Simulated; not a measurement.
## Dielectric response of NaI (001) films

Aim: the electronic and static ε of rocksalt NaI (001) from films of several thicknesses in a field.

Main program and level: unnamed code; plane-wave DFT, PBE, built-in PAW (set soft_1); PAW set soft_1, in the first sound run; inputs show where later runs differ.

This is a report of a sequence of runs, with most program output left out.

## Step 1: The structure

The cell holds 6 atoms: 3 Na and 3 I. Cell: a = 4.575 Å, b = 4.575 Å, c = 24.470 Å, α = 90.0°, β = 90.0°, γ = 90.0°. It derives from NaI (rocksalt NaI). Vacuum lies along c.

## Step 2: Relaxing the film, 6 atoms, units 3

The structure is relaxed first, because levels and dipoles at a surface follow the positions of the outer atoms.

input.yaml reads:

```yaml
crystal:
  lattice:
    - [4.57498087, 0.0, 0.0]
    - [0.0, 4.57498087, 0.0]
    - [0.0, 0.0, 24.47]
  atoms:
    - { symbol: Na, position: [0.5, 0.5, 0.3677973028] }
    - { symbol: I, position: [0.0, 0.0, 0.3677973028] }
    - { symbol: Na, position: [0.0, 0.0, 0.5] }
    - { symbol: I, position: [0.5, 0.5, 0.5] }
    - { symbol: Na, position: [0.5, 0.5, 0.6322026972] }
    - { symbol: I, position: [0.0, 0.0, 0.6322026972] }
kpoints:
  mp_grid: { grid: [6, 6, 1] }
hamiltonian:
  xc: pbe
  pseudopotentials: { kind: paw, paw: { folder: soft_1 } }
scf:
  occupations: { method: fixed }
  convergence: { dr2_threshold: 1.0e-09 }
efield:
  axis: 3
  dipole_correction: true
  ramp_position: 0.97
  ramp_width: 0.06
relax:
  f_tol: 0.003
  max_steps: 100
output:
  write_potential: true
  write_density: true
  volumetric_format: npy
```

Launch:

```console
> dft run input.yaml --threads 4 --pin off --max-ram 8192MiB --backend cpu --events-out ev --progress --plain --runs-dir out
```

Wall time 16 s (4 threads of Arm Neoverse V2, shared host); peak memory 0.85 GiB; 60 s of CPU time.

The steps of the relaxation:

| step | energy less that of the first step (eV) | largest force component (eV/Å) |
| --- | --- | --- |
| 1 | 0.0000 | 0.1710 |
| 2 | -0.0233 | 0.0585 |
| 3 | -0.0265 | 0.0029 |

Forces are held to the 8 operations that the run works with; a distortion that breaks them can't arise in this run.

The atoms that moved most (Å):

```csv
atom,dx,dy,dz,length
I2,0.000,0.000,-0.103,0.103
I6,0.000,0.000,0.103,0.103
Na1,0.000,0.000,0.067,0.067
Na5,0.000,0.000,-0.067,0.067
```

The relaxed structure:

```xyz
6
Lattice="4.5750 0.0000 0.0000 0.0000 4.5750 0.0000 0.0000 0.0000 24.4700" Properties=species:S:1:pos:R:3
Na    2.2875    2.2875    9.0671
I     0.0000    0.0000    8.8968
Na    0.0000    0.0000   12.2350
I     2.2875    2.2875   12.2350
Na    2.2875    2.2875   15.4029
I     0.0000    0.0000   15.5732
```

This step gave:

```yaml
gap_on_the_k_mesh: 3.767 eV
dipole_along_the_normal: -7.83e-8 e·Å
ionisation_energy_upper_face: 6.018 eV
electron_affinity_upper_face: 2.251 eV
```

Running mean over 3.235 Å of the planar mean; the ramp of the sawtooth is left out. The electron's electrostatic potential energy less the highest filled level by z:

```
z (Å)  electron's electrostatic potential energy less the highest filled level (eV)
  3.0                                                                          6.02
  3.5                                                                          6.02
  4.0                                                                          6.02
  4.5                                                                          6.02
  5.0                                                                          6.01
  5.5                                                                          5.98
  6.0                                                                          5.88
  6.5                                                                          5.47
  7.0                                                                          4.29
  7.5                                                                          2.48
  8.0                                                                         0.860
  8.5                                                                         0.286
  9.0                                                                         0.152
  9.5                                                                         0.154
 10.0                                                                         0.252
 10.5                                                                         0.195
 11.0                                                                         0.195
 11.5                                                                         0.112
 12.0                                                                        0.0562
 12.5                                                                        0.0571
 13.0                                                                         0.120
 13.5                                                                         0.193
 14.0                                                                         0.199
 14.5                                                                         0.249
 15.0                                                                         0.151
 15.5                                                                         0.155
 16.0                                                                         0.302
 16.5                                                                         0.932
 17.0                                                                          2.59
 17.5                                                                          4.39
 18.0                                                                          5.52
 18.5                                                                          5.89
 19.0                                                                          5.99
 19.5                                                                          6.01
 20.0                                                                          6.02
 20.5                                                                          6.02
 21.0                                                                          6.02
```

The relaxation took 3 steps and lowered the energy by 0.027 eV; the largest force on the free atoms ends at 0.0029 eV/Å.

The gap is 3.77 eV, with the valence edge 6.02 eV and the conduction edge 2.25 eV under the upper vacuum level.

## Step 3: Single point on the relaxed film, 6 atoms, units 3

The film was relaxed beforehand; a single point on the relaxed positions gives its levels and potential.

input.yaml, the sections that differ from step 2:

```yaml
crystal:
  lattice:
    - [4.57498087, 0.0, 0.0]
    - [0.0, 4.57498087, 0.0]
    - [0.0, 0.0, 24.47]
  atoms:
    - { symbol: Na, position: [0.5, 0.5, 0.3705391456] }
    - { symbol: I, position: [0.0, 0.0, 0.363578706] }
    - { symbol: Na, position: [0.0, 0.0, 0.5000000154] }
    - { symbol: I, position: [0.5, 0.5, 0.4999999627] }
    - { symbol: Na, position: [0.5, 0.5, 0.6294609078] }
    - { symbol: I, position: [0.0, 0.0, 0.6364212626] }
output:
  eigenvalues: true
  write_potential: true
  write_density: true
  volumetric_format: npy
# kpoints, hamiltonian, scf, efield: as in step 2
# relax: removed
```

Elapsed: 7.5 s, on 4 threads; peak memory 0.87 GiB; 28 s of CPU time.

This step gave:

```
dipole along the normal : 7.87e-6 e·Å
```

Running mean over 3.235 Å of the planar mean; the ramp of the sawtooth is left out. Table of electron's electrostatic potential energy less the highest filled level by z:

| z (Å) | electron's electrostatic potential energy less the highest filled level (eV) |
| --- | --- |
| 3.0 | 6.02 |
| 3.5 | 6.02 |
| 4.0 | 6.02 |
| 4.5 | 6.02 |
| 5.0 | 6.01 |
| 5.5 | 5.98 |
| 6.0 | 5.88 |
| 6.5 | 5.47 |
| 7.0 | 4.29 |
| 7.5 | 2.48 |
| 8.0 | 0.860 |
| 8.5 | 0.286 |
| 9.0 | 0.152 |
| 9.5 | 0.154 |
| 10.0 | 0.252 |
| 10.5 | 0.195 |
| 11.0 | 0.195 |
| 11.5 | 0.112 |
| 12.0 | 0.0561 |
| 12.5 | 0.0570 |
| 13.0 | 0.120 |
| 13.5 | 0.193 |
| 14.0 | 0.198 |
| 14.5 | 0.249 |
| 15.0 | 0.151 |
| 15.5 | 0.155 |
| 16.0 | 0.302 |
| 16.5 | 0.933 |
| 17.0 | 2.59 |
| 17.5 | 4.39 |
| 18.0 | 5.52 |
| 18.5 | 5.90 |
| 19.0 | 5.99 |
| 19.5 | 6.01 |
| 20.0 | 6.02 |
| 20.5 | 6.02 |
| 21.0 | 6.02 |

The gap is 3.77 eV, with the valence edge 6.02 eV and the conduction edge 2.25 eV under the upper vacuum level.

## Step 4: Atoms held, 6 atoms, units 3, field 0.05 V/Å

A sawtooth potential applies the field, turning back in the middle of the vacuum. With the dipole correction the typed value is the field outside the slab. The induced dipole is small, so the SCF threshold is tight.

Edit input.yaml of step 3 so:

```diff
@@ -19,3 +19,3 @@
   occupations: { method: fixed }
-  convergence: { dr2_threshold: 1.0e-09 }
+  convergence: { dr2_threshold: 1.0e-10 }
 efield:
@@ -25,4 +25,4 @@
   ramp_width: 0.06
+  amplitude: 0.05
 output:
-  eigenvalues: true
   write_potential: true
```

Wall time 8.4 s (4 threads); peak memory 0.84 GiB.

This step gave:

- gap on the k-mesh: 3.746 eV
- dipole along the normal: 0.04172 e·Å

The dipole is 0.0417 e·Å, and the gap on the mesh 3.746 eV.

## Step 5: Single point, 6 atoms, units 3, field -0.05 V/Å

Edit input.yaml of step 4 so:

```diff
@@ -25,3 +25,3 @@
   ramp_width: 0.06
-  amplitude: 0.05
+  amplitude: -0.05
 output:
```

The job ended after 7.1 s (4 threads; peak memory 0.84 GiB; 27 s of CPU time).

The dipole is -0.0417 e·Å, and the gap on the mesh 3.746 eV.

## Step 6: Response with the atoms held, 6 atoms, units 3

This step: plane-wave DFT, PBE, built-in PAW (set soft_1); response to a field along the normal, atoms held; PAW set soft_1.

The two fields give this film's response with the atoms held: the electronic part.

Numbers from this step:

```
equivalent conductor thickness p/(ε₀AE) : 7.213 Å
distance between the outer atoms        : 6.676 Å
thickness                               : 9.705 Å
```

Local field over the applied field, running mean. From the potentials at -0.05 and 0.05 V/Å; running mean over 3.235 Å, taken twice. The local field over applied field by z:

| z (Å) | local field over applied field |
| --- | --- |
| 4.0 | 0.990 |
| 4.5 | 0.981 |
| 5.0 | 0.957 |
| 5.5 | 0.915 |
| 6.0 | 0.853 |
| 6.5 | 0.773 |
| 7.0 | 0.678 |
| 7.5 | 0.579 |
| 8.0 | 0.486 |
| 8.5 | 0.409 |
| 9.0 | 0.352 |
| 9.5 | 0.316 |
| 10.0 | 0.298 |
| 10.5 | 0.293 |
| 11.0 | 0.294 |
| 11.5 | 0.297 |
| 12.0 | 0.298 |
| 12.5 | 0.298 |
| 13.0 | 0.297 |
| 13.5 | 0.294 |
| 14.0 | 0.293 |
| 14.5 | 0.299 |
| 15.0 | 0.317 |
| 15.5 | 0.355 |
| 16.0 | 0.413 |
| 16.5 | 0.491 |
| 17.0 | 0.585 |
| 17.5 | 0.684 |
| 18.0 | 0.778 |
| 18.5 | 0.857 |
| 19.0 | 0.918 |
| 19.5 | 0.959 |
| 20.0 | 0.982 |
| 20.5 | 0.990 |

Electrons, planar mean, per unit field. The induced electron density by z:

z (Å), induced electron density (e/Å³ per V/Å) and a bar from the least value:
```
        4    0.00000 ################
        5    0.00004 ################
        6    0.00032 ##################
        7    0.00175 #########################
        8    0.00261 ##############################
        9   -0.00029 ##############
       10   -0.00179 ######
       11    0.00134 #######################
       12    0.00066 ###################
       13   -0.00141 ########
       14    0.00057 ###################
       15    0.00104 #####################
       16   -0.00107 ##########
       17   -0.00291 
       18   -0.00075 ############
       19   -0.00011 ###############
       20   -0.00001 ################
```

By hand: between -0.05 and 0.05 V/Å the dipole changes by 0.08343 e·Å, a slope of 0.8343 e·Å²/V. A perfect conductor of thickness t has p = ε₀AEt, so t = 180.95 × 0.8343 / 20.930 = 7.21 Å (e/ε₀ = 180.95 V·Å, A in Å²).

The induced dipole is that of a conductor 7.21 Å thick.

## Step 7: Relaxing in the field, 6 atoms, field 0.05 V/Å

This step: plane-wave DFT, PBE, built-in PAW (set soft_1); PAW set soft_1.

Now the atoms may follow the field. A weak field makes forces of meV/Å to tens of meV/Å, so the force tolerance is set well below the usual one.

Edit input.yaml of step 5 so:

```diff
@@ -25,3 +25,6 @@
   ramp_width: 0.06
-  amplitude: -0.05
+  amplitude: 0.05
+relax:
+  f_tol: 0.0006
+  max_steps: 70
 output:
```

Wall time 23 s (4 threads); peak memory 0.81 GiB.

Relaxation path:

```csv
step,energy less that of the first step (eV),largest force component (eV/Å)
1,0.0000,0.0196
2,-0.0003,0.0089
3,-0.0003,0.0014
4,-0.0003,0.0006
5,-0.0003,0.0008
6,-0.0003,0.0003
```

Relaxation step 5 was tried and not accepted.

The run keeps the 8 symmetry operations that it works with, so distortions that break them were not tested.

The atoms that moved most (Å):

| atom | dx | dy | dz | length |
| --- | --- | --- | --- | --- |
| I2 | 0.000 | 0.000 | -0.013 | 0.013 |
| Na5 | 0.000 | 0.000 | 0.011 | 0.011 |

Final coordinates:

```cif
data_structure
_symmetry_space_group_name_H-M 'P 1'
_symmetry_Int_Tables_number 1
_cell_length_a 4.5750
_cell_length_b 4.5750
_cell_length_c 24.4700
_cell_angle_alpha 90.000
_cell_angle_beta 90.000
_cell_angle_gamma 90.000
_cell_volume 512.17
loop_
_atom_site_label
_atom_site_type_symbol
_atom_site_fract_x
_atom_site_fract_y
_atom_site_fract_z
_atom_site_occupancy
Na1 Na 0.50000 0.50000 0.37070 1
I2 I 0.00000 0.00000 0.36303 1
Na3 Na 0.00000 0.00000 0.50018 1
I4 I 0.50000 0.50000 0.49995 1
Na5 Na 0.50000 0.50000 0.62991 1
I6 I 0.00000 0.00000 0.63623 1
```

Numbers from this step:

| Property | Result |
| --- | --- |
| gap on the k-mesh | 3.764 eV |
| dipole along the normal | 0.05466 e·Å |

The relaxation took 6 steps and lowered the energy by 3.4e-4 eV; the largest force on the free atoms ends at 2.9e-4 eV/Å.

The dipole is 0.0547 e·Å, and the gap on the mesh 3.764 eV.

## Step 8: Relaxing in the field, 6 atoms, field -0.05 V/Å

The opposite sign, again from the field-free geometry; the difference of the two cancels what relaxes without a field.

Edit input.yaml of step 7 so:

```diff
@@ -25,3 +25,3 @@
   ramp_width: 0.06
-  amplitude: 0.05
+  amplitude: -0.05
 relax:
```

Run time: 22 s. Hardware: 4 threads; peak memory 0.81 GiB; 83 s of CPU time.

Relaxation path:

```
step  energy less that of the first step (eV)  largest force component (eV/Å)
   1                                   0.0000                          0.0196
   2                                  -0.0003                          0.0089
   3                                  -0.0003                          0.0014
   4                                  -0.0003                          0.0006
   5                                  -0.0003                          0.0008
   6                                  -0.0003                          0.0003
```

Relaxation step 5 was tried and not accepted.

The run keeps the 8 symmetry operations that it works with, so distortions that break them were not tested.

The atoms that moved most (Å):

```
atom     dx     dy      dz  length
  I6  0.000  0.000   0.013   0.013
 Na1  0.000  0.000  -0.011   0.011
```

Final coordinates:

```xyz
6
Lattice="4.5750 0.0000 0.0000 0.0000 4.5750 0.0000 0.0000 0.0000 24.4700" Properties=species:S:1:pos:R:3
Na    2.2875    2.2875    9.0561
I     0.0000    0.0000    8.9014
Na    0.0000    0.0000   12.2305
I     2.2875    2.2875   12.2362
Na    2.2875    2.2875   15.3991
I     0.0000    0.0000   15.5867
```

The relaxation took 6 steps and lowered the energy by 3.4e-4 eV; the largest force on the free atoms ends at 2.9e-4 eV/Å.

The dipole is -0.0547 e·Å, and the gap on the mesh 3.764 eV.

## Step 9: Response with the atoms relaxed, 6 atoms, units 3

This step: plane-wave DFT, PBE, built-in PAW (set soft_1); response to a field along the normal, atoms relaxed; PAW set soft_1.

The two relaxed runs give the static response.

This step gave:

- equivalent conductor thickness p/(ε₀AE): 9.451 Å
- distance between the outer atoms: 6.685 Å

Local field over the applied field, running mean. From the potentials at -0.05 and 0.05 V/Å; running mean over 3.235 Å, taken twice. The local field over applied field by z:

```
z (Å)  local field over applied field
  4.0                           0.986
  4.5                           0.959
  5.0                           0.869
  5.5                           0.824
  6.0                           0.760
  6.5                           0.663
  7.0                           0.570
  7.5                           0.451
  8.0                           0.392
  8.5                           0.378
  9.0                           0.248
  9.5                           0.197
 10.0                          0.0982
 10.5                          0.0791
 11.0                          0.0750
 11.5                         0.00232
 12.0                         -0.0286
 12.5                         -0.0298
 13.0                         0.00819
 13.5                          0.0760
 14.0                          0.0790
 14.5                           0.102
 15.0                           0.201
 15.5                           0.252
 16.0                           0.384
 16.5                           0.392
 17.0                           0.457
 17.5                           0.577
 18.0                           0.667
 18.5                           0.766
 19.0                           0.825
 19.5                           0.876
 20.0                           0.962
 20.5                           0.986
```

The induced dipole is that of a conductor 9.45 Å thick.

## Step 10: Relaxation, 10 atoms, units 5

This step: plane-wave DFT, PBE, built-in PAW (set soft_1); PAW set soft_1.

System of this step: NaI (001), 5 units. The cell holds 10 atoms: 5 Na and 5 I. Its edges and angles: a = 4.575 Å, b = 4.575 Å, c = 30.940 Å, α = 90.0°, β = 90.0°, γ = 90.0°. It derives from NaI (rocksalt NaI). Vacuum lies along c.

The next thickness, treated alike, so that differences show the interior and the faces cancel.

input.yaml reads:

```yaml
crystal:
  lattice:
    - [4.57498087, 0.0, 0.0]
    - [0.0, 4.57498087, 0.0]
    - [0.0, 0.0, 30.94]
  atoms:
    - { symbol: Na, position: [0.5, 0.5, 0.290885585] }
    - { symbol: I, position: [0.0, 0.0, 0.290885585] }
    - { symbol: Na, position: [0.0, 0.0, 0.3954427925] }
    - { symbol: I, position: [0.5, 0.5, 0.3954427925] }
    - { symbol: Na, position: [0.5, 0.5, 0.5] }
    - { symbol: I, position: [0.0, 0.0, 0.5] }
    - { symbol: Na, position: [0.0, 0.0, 0.6045572075] }
    - { symbol: I, position: [0.5, 0.5, 0.6045572075] }
    - { symbol: Na, position: [0.5, 0.5, 0.709114415] }
    - { symbol: I, position: [0.0, 0.0, 0.709114415] }
kpoints:
  mp_grid: { grid: [6, 6, 1] }
hamiltonian:
  xc: pbe
  pseudopotentials: { kind: paw, paw: { folder: soft_1 } }
scf:
  occupations: { method: fixed }
  convergence: { dr2_threshold: 1.0e-09 }
efield:
  axis: 3
  dipole_correction: true
  ramp_position: 0.97
  ramp_width: 0.06
relax:
  f_tol: 0.003
  max_steps: 100
output:
  write_potential: true
  write_density: true
  volumetric_format: npy
```

The job ended after 49 s (4 threads; peak memory 1.3 GiB; 3.2 min of CPU time).

Relaxation path:

| step | energy less that of the first step (eV) | largest force component (eV/Å) |
| --- | --- | --- |
| 1 | 0.0000 | 0.1706 |
| 2 | -0.0302 | 0.0507 |
| 3 | -0.0347 | 0.0141 |
| 4 | -0.0349 | 0.0029 |
| 5 | -0.0350 | 0.0008 |

Forces are held to the 8 operations that the run works with; a distortion that breaks them can't arise in this run.

The atoms that moved most (Å):

```csv
atom,dx,dy,dz,length
I2,0.000,0.000,-0.166,0.166
I10,0.000,0.000,0.166,0.166
Na7,0.000,0.000,0.104,0.104
Na3,0.000,0.000,-0.104,0.104
Na1,0.000,0.000,0.041,0.041
Na9,0.000,0.000,-0.041,0.041
I4,0.000,0.000,-0.023,0.023
I8,0.000,0.000,0.023,0.023
```

Final coordinates:

```cif
data_structure
_symmetry_space_group_name_H-M 'P 1'
_symmetry_Int_Tables_number 1
_cell_length_a 4.5750
_cell_length_b 4.5750
_cell_length_c 30.9400
_cell_angle_alpha 90.000
_cell_angle_beta 90.000
_cell_angle_gamma 90.000
_cell_volume 647.59
loop_
_atom_site_label
_atom_site_type_symbol
_atom_site_fract_x
_atom_site_fract_y
_atom_site_fract_z
_atom_site_occupancy
Na1 Na 0.50000 0.50000 0.29220 1
I2 I 0.00000 0.00000 0.28553 1
Na3 Na 0.00000 0.00000 0.39208 1
I4 I 0.50000 0.50000 0.39470 1
Na5 Na 0.50000 0.50000 0.50000 1
I6 I 0.00000 0.00000 0.50000 1
Na7 Na 0.00000 0.00000 0.60792 1
I8 I 0.50000 0.50000 0.60530 1
Na9 Na 0.50000 0.50000 0.70780 1
I10 I 0.00000 0.00000 0.71447 1
```

The relaxation took 5 steps and lowered the energy by 0.035 eV; the largest force on the free atoms ends at 7.9e-4 eV/Å.

The gap is 3.71 eV, with the valence edge 6.00 eV and the conduction edge 2.30 eV under the upper vacuum level.

(Part 1 of 3 ends here.)

[Logs are printed without paths, hosts, clocks, repeated set-up lines and the standing remarks that a program may print on its own settings, such as how far it seeks lower states.]

[Hosts, paths, dates, database ids (printed as entryN), source tags and the programs' standing remarks are cut or masked in the printed files.]

[Maps of the electrostatic potential energy from the program leave out the sawtooth potential of an applied field or a dipole correction, so their vacuum need not be flat; planar profiles and work functions include it.]
